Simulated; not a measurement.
## 4-layer alpha-Ga2Se3 ferroelectric layer (AB) in a perpendicular field

Wanted: the out-of-plane response of the 4-layer alpha-Ga2Se3 ferroelectric layer (AB). A positive field points along +c.

Method: plane-wave DFT, PBE-D3(BJ), built-in PAW.

Most raw output is cut from this account.

**1. Set-up**

The cell holds 20 atoms: 12 Se and 8 Ga. Its edges and angles: a = 3.840 Å, b = 3.840 Å, c = 102.181 Å, α = 90.0°, β = 90.0°, γ = 120.0°. Regions: layer 1: alpha-Ga2Se3 ferroelectric layer, 5 atoms (3 Se and 2 Ga); layer 2: alpha-Ga2Se3 ferroelectric layer, 5 atoms (3 Se and 2 Ga); layer 3: alpha-Ga2Se3 ferroelectric layer, 5 atoms (3 Se and 2 Ga); layer 4: alpha-Ga2Se3 ferroelectric layer, 5 atoms (3 Se and 2 Ga). Vacuum lies along c.

**2. Relaxation**

The starting cell is a guess, so the in-plane lattice and the atoms are relaxed first, with the slab cut off from its images along the normal.

Input file input.yaml:

```yaml
crystal:
  lattice:
    - [3.84, 0.0, 0.0]
    - [-1.92, 3.3255375505, 0.0]
    - [0.0, 0.0, 102.1805937804]
  atoms:
    - { symbol: Se, position: [0.0, 0.0, 0.3258935848] }
    - { symbol: Ga, position: [0.3333333333, 0.6666666667, 0.3380242251] }
    - { symbol: Se, position: [0.3333333333, 0.6666666667, 0.3617077829] }
    - { symbol: Ga, position: [0.6666666667, 0.3333333333, 0.3779597183] }
    - { symbol: Se, position: [0.0, 0.0, 0.390192961] }
    - { symbol: Se, position: [0.6666666667, 0.3333333333, 0.4205314028] }
    - { symbol: Ga, position: [0.0, 0.0, 0.4326620432] }
    - { symbol: Se, position: [0.0, 0.0, 0.456345601] }
    - { symbol: Ga, position: [0.3333333333, 0.6666666667, 0.4725975364] }
    - { symbol: Se, position: [0.6666666667, 0.3333333333, 0.4848307791] }
    - { symbol: Se, position: [0.0, 0.0, 0.5151692209] }
    - { symbol: Ga, position: [0.3333333333, 0.6666666667, 0.5272998613] }
    - { symbol: Se, position: [0.3333333333, 0.6666666667, 0.5509834191] }
    - { symbol: Ga, position: [0.6666666667, 0.3333333333, 0.5672353545] }
    - { symbol: Se, position: [0.0, 0.0, 0.5794685972] }
    - { symbol: Se, position: [0.6666666667, 0.3333333333, 0.609807039] }
    - { symbol: Ga, position: [0.0, 0.0, 0.6219376794] }
    - { symbol: Se, position: [0.0, 0.0, 0.6456212372] }
    - { symbol: Ga, position: [0.3333333333, 0.6666666667, 0.6618731725] }
    - { symbol: Se, position: [0.6666666667, 0.3333333333, 0.6741064152] }
  periodic: [true, true, false]
kpoints:
  mp_grid: { grid: [12, 12, 1] }
hamiltonian:
  xc: pbe
  dispersion: d3bj
scf:
  occupations: { method: fermi_dirac, width: 0.05 }
  convergence: { dr2_threshold: 1.0e-09 }
relax:
  f_tol: 0.004
  max_steps: 90
  cell: {}
output:
  write_potential: true
  write_density: true
  volumetric_format: npy
```

Started as:

```sh
$ dft run input.yaml --threads 4 --pin off --max-ram 16384MiB --backend cpu --events-out ev --progress --plain --runs-dir out
```

It took 36 min on 4 threads of Arm Neoverse V2, shared host; peak memory 5.9 GiB.

Relaxation path:

```csv
step,energy less that of the first step (eV),largest force component (eV/Å),volume (Å³)
1,0.0000,0.8503,1304.85
2,-0.3763,0.4374,1280.94
3,-0.4536,0.1442,1266.34
4,-0.4666,0.0619,1267.94
5,-0.4760,0.0522,1269.28
6,-0.4765,0.0300,1270.40
7,-0.4769,0.0101,1271.35
8,-0.4769,0.0032,1271.19
9,-0.4769,0.0007,1271.27
10*,-0.4747,0.0007,1271.27
```

Relaxation steps marked * repeat the geometry before them on a plane-wave basis chosen anew for their cell, so energy and pressure can jump there.

Forces are held to the 6 operations that the run works with; a distortion that breaks them can't arise in this run.

```csv
cell as run,before,after,change
a (Å),3.840,3.790,-1.3 %
b (Å),3.840,3.790,-1.3 %
```

The atoms that moved most (Å, along periodic axes as changes of fractional coordinates times the final cell, across vacuum about the mean position):

```csv
atom,dx,dy,dz,length
Se1,0.000,0.000,0.557,0.557
Ga19,0.000,0.000,-0.498,0.498
Se20,0.000,0.000,-0.484,0.484
Ga2,0.000,0.000,0.468,0.468
Se18,0.000,0.000,-0.424,0.424
Se3,0.000,0.000,0.393,0.393
Ga17,0.000,0.000,-0.358,0.358
Se6,0.000,0.000,0.323,0.323
```

Numbers from this step:

```
energy at zero smearing : -95909.1806 eV
```

The lattice constant a goes from 3.840 to 3.790 Å.

**3. Atoms held, field 0, start network**

A sawtooth potential applies the field, turning back in the middle of the vacuum. With the dipole correction the typed value is the field outside the slab. The induced dipole is small, so the SCF threshold is tight.

The cell differs from the one that the last finished run ended in (c 102.181 → 52.540 Å).

Input file input.yaml:

```yaml
crystal:
  lattice:
    - [3.7902661793, 0.0, 0.0]
    - [-1.8951330897, 3.2824667984, 0.0]
    - [0.0, 0.0, 52.540275784]
  atoms:
    - { symbol: Se, position: [0.0, 0.0, 0.1712971595] }
    - { symbol: Ga, position: [0.3333333333, 0.6666666667, 0.1931932505] }
    - { symbol: Se, position: [0.3333333333, 0.6666666667, 0.2378389653] }
    - { symbol: Ga, position: [0.6666666667, 0.3333333333, 0.2678590891] }
    - { symbol: Se, position: [0.0, 0.0, 0.2918817822] }
    - { symbol: Se, position: [0.6666666667, 0.3333333333, 0.3508964811] }
    - { symbol: Ga, position: [0.0, 0.0, 0.3725581835] }
    - { symbol: Se, position: [0.0, 0.0, 0.4173524479] }
    - { symbol: Ga, position: [0.3333333333, 0.6666666667, 0.4471590281] }
    - { symbol: Se, position: [0.6666666667, 0.3333333333, 0.4712561011] }
    - { symbol: Se, position: [0.0, 0.0, 0.5284975039] }
    - { symbol: Ga, position: [0.3333333333, 0.6666666667, 0.5501412355] }
    - { symbol: Se, position: [0.3333333333, 0.6666666667, 0.5949423363] }
    - { symbol: Ga, position: [0.6666666667, 0.3333333333, 0.6247125675] }
    - { symbol: Se, position: [0.0, 0.0, 0.6488268845] }
    - { symbol: Se, position: [0.6666666667, 0.3333333333, 0.7079650969] }
    - { symbol: Ga, position: [0.0, 0.0, 0.7296287415] }
    - { symbol: Se, position: [0.0, 0.0, 0.7744371933] }
    - { symbol: Ga, position: [0.3333333333, 0.6666666667, 0.8046272839] }
    - { symbol: Se, position: [0.6666666667, 0.3333333333, 0.8287028405] }
kpoints:
  mp_grid: { grid: [12, 12, 1] }
  band_path:
    path: [[0, 0, 0], [0.5, 0, 0], [0.33333333, 0.33333333, 0], [0, 0, 0]]
    npoints: 16
hamiltonian:
  xc: pbe
  dispersion: d3bj
scf:
  occupations: { method: fermi_dirac, width: 0.02585 }
  convergence: { dr2_threshold: 1.0e-10 }
efield:
  axis: 3
  dipole_correction: true
  ramp_position: 0.97
  ramp_width: 0.06
  amplitude: 0
output:
  dos: { projected: true, e_range: [-6, 5] }
  write_potential: true
  write_density: true
  volumetric_format: npy
  elf: true
```

It took 4.8 min on 4 threads; peak memory 5.2 GiB.

Numbers from this step:

* energy at zero smearing: -95909.1822 eV
* work function, upper face: 6.004 eV
* work function, lower face: 3.785 eV
* dipole along the normal: -0.1526 e·Å
* step between the vacuum levels: 2.219 eV

Running mean over a fixed 2.8 Å (it still follows the layers) of the planar mean; the ramp of the sawtooth is left out. The electron's electrostatic potential energy less the Fermi level by z:

z (Å), electron's electrostatic potential energy less the Fermi level (eV) and a bar from the least value:
```
        4       3.78 ########################
        5       3.78 ########################
        6       3.74 ########################
        7       2.93 #####################
        8      -0.14 ############
        9      -3.90 ##
       10      -4.48 
       11      -2.83 #####
       12      -1.80 ########
       13      -3.39 ###
       14      -4.49 
       15      -3.61 ###
       16      -0.55 ###########
       17       0.46 ##############
       18      -2.01 #######
       19      -4.48 
       20      -3.10 ####
       21      -1.59 ########
       22      -2.05 #######
       23      -3.92 ##
       24      -3.94 ##
       25      -1.54 ########
       26       0.62 ###############
       27      -0.51 ###########
       28      -3.67 ##
       29      -3.21 ####
       30      -1.58 ########
       31      -1.13 ##########
       32      -3.10 ####
       33      -3.73 ##
       34      -2.14 #######
       35       0.88 ###############
       36       0.99 ################
       37      -2.11 #######
       38      -3.62 ###
       39      -2.02 #######
       40      -0.70 ###########
       41      -1.81 ########
       42      -3.30 ###
       43      -2.89 #####
       44       0.15 #############
       45       3.72 #######################
       46       5.79 #############################
       47       5.99 ##############################
       48       6.00 ##############################
```

The density of states has structure finer than the step of the table below, so its rows give means over 0.2 eV, whole bins alone (the curve runs from -6 to 1.99 eV). Peaks (eV: height): -4.26: 17.5, -3.88: 17.2, -3.49: 18.1, -2.47: 16.4, -1.75: 16.9, -1.34: 25.5, -0.57: 15.9.

Table of density of states by energy, zero at the Fermi level; means over each step:

```csv
energy (eV),density of states (states/eV a cell)
-5.8,2.46
-5.6,2.56
-5.4,5.22
-5.2,6.48
-5.0,7.80
-4.8,9.30
-4.6,10.2
-4.4,10.7
-4.2,12.5
-4.0,12.9
-3.8,12.0
-3.6,12.8
-3.4,13.4
-3.2,13.3
-3.0,14.1
-2.8,13.9
-2.6,13.6
-2.4,14.5
-2.2,13.9
-2.0,11.3
-1.8,12.8
-1.6,11.7
-1.4,13.5
-1.2,11.6
-1.0,11.3
-0.8,6.33
-0.6,8.47
-0.4,5.20
-0.2,2.46
0.0,0.915
0.2,1.06
0.4,1.43
0.6,2.85
0.8,5.46
1.0,6.62
1.2,6.98
1.4,9.01
1.6,8.24
1.8,10.7
```

Projected DOS per atom over height of the atomic layer and energy from the Fermi level. Layers: Se Ga Se Ga Se Se Ga Se Ga Se Se Ga Se Ga Se Se Ga Se Ga Se from below.

Values in states/eV, 12 rows by 16 columns, each cell a mean:
```
0.40 0.47 0.34 0.28 0.61 0.61 0.42 0.37 0.57 0.56 0.52 0.52 0.32 0.34 0.39 0.39
0.65 0.65 0.51 0.48 0.37 0.39 0.44 0.43 0.11 0.12 0.18 0.17 0.03 0.04 0.03 0.03
0.21 0.22 0.25 0.25 0.04 0.05 0.06 0.05 0.01 0.01 0.01 0.01 0.00 0.00 0.00 0.01
0.00 0.00 0.00 0.00 0.00 0.01 0.01 0.02 0.03 0.26 0.27 0.39 0.12 0.64 0.68 1.11
0.01 0.12 0.13 0.19 0.10 0.56 0.58 0.98 0.25 0.57 0.60 1.26 0.30 0.43 0.46 1.35
0.12 0.61 0.65 1.24 0.28 0.42 0.48 1.19 0.39 0.40 0.46 1.08 0.57 0.41 0.47 0.79
0.24 0.38 0.45 1.13 0.55 0.43 0.49 0.85 0.95 0.53 0.63 0.82 1.32 0.54 0.63 0.74
0.84 0.50 0.62 0.83 1.26 0.53 0.63 0.75 1.29 0.49 0.47 0.57 0.99 0.41 0.34 0.39
1.56 0.53 0.54 0.67 1.07 0.44 0.37 0.45 0.85 0.49 0.44 0.45 0.90 0.61 0.53 0.45
0.81 0.40 0.34 0.37 0.84 0.56 0.48 0.48 0.83 0.67 0.66 0.56 0.59 0.48 0.49 0.37
0.97 0.75 0.67 0.58 0.67 0.54 0.56 0.47 0.25 0.13 0.12 0.12 0.10 0.07 0.11 0.11
0.30 0.21 0.22 0.21 0.12 0.07 0.11 0.11 0.10 0.08 0.14 0.14 0.09 0.10 0.23 0.21
```
Columns: height of the atomic layer (Å) from 9 to 43.5 (not evenly spaced); rows upwards: energy from the Fermi level (eV) from -5.96 to 1.96.

Electronic bands along the path, in eV, zero at the Fermi level:

```csv
point,band 145,band 146,band 147,band 148,band 149,band 150,band 151,band 152
Γ,-0.34,-0.34,-0.21,-0.21,-0.09,0.43,0.80,1.19
halfway,-1.00,-0.81,-0.41,-0.08,0.72,1.11,1.38,1.60
M,-1.04,-1.04,-0.64,-0.31,-0.02,0.42,0.47,0.84
halfway,-1.48,-1.31,-0.96,-0.58,0.70,1.13,1.17,1.49
K,-1.73,-1.35,-0.93,-0.55,0.87,1.16,1.42,1.73
halfway,-1.11,-1.04,-0.76,-0.66,1.11,1.56,1.84,1.92
Γ,-0.34,-0.34,-0.21,-0.21,-0.09,0.43,0.80,1.19
```

Valence density in the ca plane at fractional y = 0.000, with atoms of Se and Ga within 0.2 Å of it. It is the smooth field of the valence electrons, not physical close to the nuclei.

Values in e/Å³, 6 rows by 16 columns, each cell a mean:
```
 0  0  0  0  0  0  0  8  2  0  0  0  0  4  6  0
 0  0  0  0  0  0  0  0  0  0  0  0  0  0  0  0
 0  0  0  0  0  0  0  0  0  0  0  0  0  0  0  0
 0  0  0  0  0  0  0  0  0  0  0  0  0  0  0  0
 0  0  0  0  0  0  0  1  0  0  0  0  0  1  1  0
 0  0  0  0  0  0  0 15  2  0  0  0  0  7 10  0
```
Columns run along c (16.0 Å, from fractional 0.03 to 0.33 of the cell), rows up along a (3.8 Å). Atoms in or near the plane, at fractional coordinates: Se at (0.17, 0.00), Se at (0.29, 0.00).

ELF in the ca plane at fractional y = 0.000, with atoms of Se and Ga within 0.2 Å of it. It is the smooth field of the valence electrons, not physical close to the nuclei.

Ten even steps from '0' (0.00) to '9' (0.88), each cell a mean:
```
00000000000001258999536863000000003686369971
00000000000000146899888863001121112688889840
00000000000000013678888642113565422468887510
00000000000000000123455432235788632245543101
00000000000000000000122222346789742222110001
00000000000000000011233322236788742233321001
00000000000000002456676532224677522356766300
00000000000000135789888752111343212578888730
00000000000000257999767863000000002687679961
00000000000001358998415763000000003674149972
```
Columns run along c (16.0 Å, from fractional 0.03 to 0.33 of the cell), rows up along a (3.8 Å). Atoms in or near the plane, at fractional coordinates: Se at (0.17, 0.00), Se at (0.29, 0.00).

Electrostatic potential energy in the ca plane at fractional y = 0.000, with atoms of Se and Ga within 0.2 Å of it. With pseudopotentials it is smooth inside the atoms' cores, unlike the true potential.

Values in eV, 6 rows by 16 columns, each cell a mean:
```
  9   9   9   9   9   9   2 -10  -7   7   9   8   7  -9 -10   7
  9   9   9   9   9   9   7  -2   1   6   7   6   5   0   0   8
  9   9   9   9   9   9   8   6   2   4   5   3   2   4   8   9
  9   9   9   9   9   9   8   5   2   4   6   4   3   4   7   9
  9   9   9   9   9   9   6  -8  -1   7   8   7   6  -4  -5   8
  9   9   9   9   9   9   1  -7  -8   7   9   9   7  -9  -8   6
```
Columns run along c (16.0 Å, from fractional 0.03 to 0.33 of the cell; values clipped at the 3rd and 97th percentile), rows up along a (3.8 Å). Atoms in or near the plane, at fractional coordinates: Se at (0.17, 0.00), Se at (0.29, 0.00).

The work function of the upper face is 6.00 eV.

**4. Single point, field 0.1 V/Å**

Edit input.yaml of step 3 so:

```diff
@@ -42,5 +42,4 @@
   ramp_width: 0.06
-  amplitude: 0
+  amplitude: 0.1
 output:
-  dos: { projected: true, e_range: [-6, 5] }
   write_potential: true
@@ -48,2 +47 @@
   volumetric_format: npy
-  elf: true
```

The job ended after 4.5 min (4 threads; peak memory 4.5 GiB).

The dipole is 0.0978 e·Å, 0.250 e·Å from its value without field.

**5. Atoms held, field -0.1 V/Å**

Edit input.yaml of step 4 so:

```diff
@@ -42,3 +42,3 @@
   ramp_width: 0.06
-  amplitude: 0.1
+  amplitude: -0.1
 output:
```

Elapsed: 4.6 min, on 4 threads; peak memory 4.5 GiB; 18 min of CPU time.

The dipole is -0.403 e·Å, -0.250 e·Å from its value without field.

**6. Single point, field 0.2 V/Å**

Edit input.yaml of step 5 so:

```diff
@@ -42,3 +42,3 @@
   ramp_width: 0.06
-  amplitude: -0.1
+  amplitude: 0.2
 output:
```

Wall time 4.5 min (4 threads); peak memory 4.5 GiB.

The dipole is 0.348 e·Å, 0.501 e·Å from its value without field.

**7. Atoms held, field 0.3 V/Å**

Edit input.yaml of step 6 so:

```diff
@@ -42,3 +42,3 @@
   ramp_width: 0.06
-  amplitude: 0.2
+  amplitude: 0.3
 output:
```

Elapsed: 4.7 min, on 4 threads; peak memory 4.5 GiB; 19 min of CPU time.

The dipole is 0.599 e·Å, 0.752 e·Å from its value without field.

**8. Response, atoms held**

This step: plane-wave DFT, PBE-D3(BJ), built-in PAW; response to a field along the normal, atoms held.

The dipoles give the slope, and the difference of two potentials shows where the field is screened.

This step gave:

| Property | Result |
| --- | --- |
| equivalent conductor thickness p/(ε₀AE) | 36.40 Å |
| distance between the outer atoms | 34.54 Å |

Dipole of the cell against applied field:

```csv
applied field (V/Å),dipole of the cell (e·Å)
-0.100,-0.403
0.000,-0.153
0.100,0.0978
0.200,0.348
0.300,0.599
```

Local field over the applied field, running mean. From the potentials at -0.1 and 0.1 V/Å; running mean over 2.8 Å. Table of local field over applied field by z:

```csv
z (Å),local field over applied field
6,0.955
8,0.464
10,0.0777
12,0.0486
14,0.0177
16,0.0116
18,0.00881
20,0.00241
22,0.00137
24,0.00139
26,0.00423
28,0.00228
30,0.00179
32,9.5e-4
34,0.00253
36,0.00476
38,-0.00446
40,-0.0114
42,0.0307
44,0.300
46,0.891
```

The induced electron density oscillates, so the rows of the table below give means over windows of 3.21 Å about each position, cut where the curve ends. Its maxima inside the range that stand out by 2 % of the span (Å: e/Å³ per V/Å): 8.0: 0.00344, 11.2: 7.1e-4, 12.3: 5.6e-4, 14.3: 3.3e-4, 15.5: 1.5e-4, 17.5: 1.1e-4, 39.1: 2.1e-4, 42.5: 9.5e-4. Its minima: 10.2: -0.00131, 12.0: 2.5e-4, 13.1: -6.9e-4, 14.9: -1.3e-4, 16.3: -1.7e-4, 19.6: -6.0e-5, 41.2: -7.2e-4, 44.7: -0.00324.

Electrons, planar mean, per unit field. Induced electron density against z; means over each step:

```csv
z (Å),induced electron density (e/Å³ per V/Å)
5.69,3.4e-4
8.90,0.00116
12.11,1.4e-4
15.32,3.7e-5
18.53,2.9e-5
21.74,6.3e-6
24.95,-9.2e-6
28.16,6.7e-6
31.37,3.3e-6
34.58,-8.4e-6
37.79,6.1e-5
41.00,-2.4e-5
44.21,-0.00163
47.42,-1.9e-4
```

By hand: between -0.1 and 0.1 V/Å the dipole changes by 0.5006 e·Å, a slope of 2.503 e·Å²/V. A perfect conductor of thickness t has p = ε₀AEt, so t = 180.95 × 2.503 / 12.441 = 36.40 Å (e/ε₀ = 180.95 V·Å, A in Å²).

The induced dipole is that of a conductor 36.40 Å thick.

**9. What came out**

| Property | Result |
| --- | --- |
| gap without field | none |
| work function, upper face | 6.00 eV |
| step between the vacuum levels | 2.22 eV |
| equivalent conductor thickness, atoms held | 36.4 Å |

In words: The induced dipole equals that of a perfect conductor 36.40 Å thick, while the outer atoms lie 34.54 Å apart. The two faces differ: the vacuum level above lies 2.22 eV higher than the one below. There is no gap over 0.03 eV, with or without the field. Spin-orbit coupling is left out.

[Logs are printed without paths, hosts, clocks, repeated set-up lines and the standing remarks that a program may print on its own settings, such as how far it seeks lower states.]

[Hosts, paths, dates, database ids (printed as entryN), source tags and the programs' standing remarks are cut or masked in the printed files.]

[Maps of the electrostatic potential energy from the program leave out the sawtooth potential of an applied field or a dipole correction, so their vacuum need not be flat; planar profiles and work functions include it.]

[The density of states shown here was stored with 400 of the rows of the run's finer table, so its peaks can read low, often by over a quarter, or be missed, and its means over a window can be off by a tenth or more.]
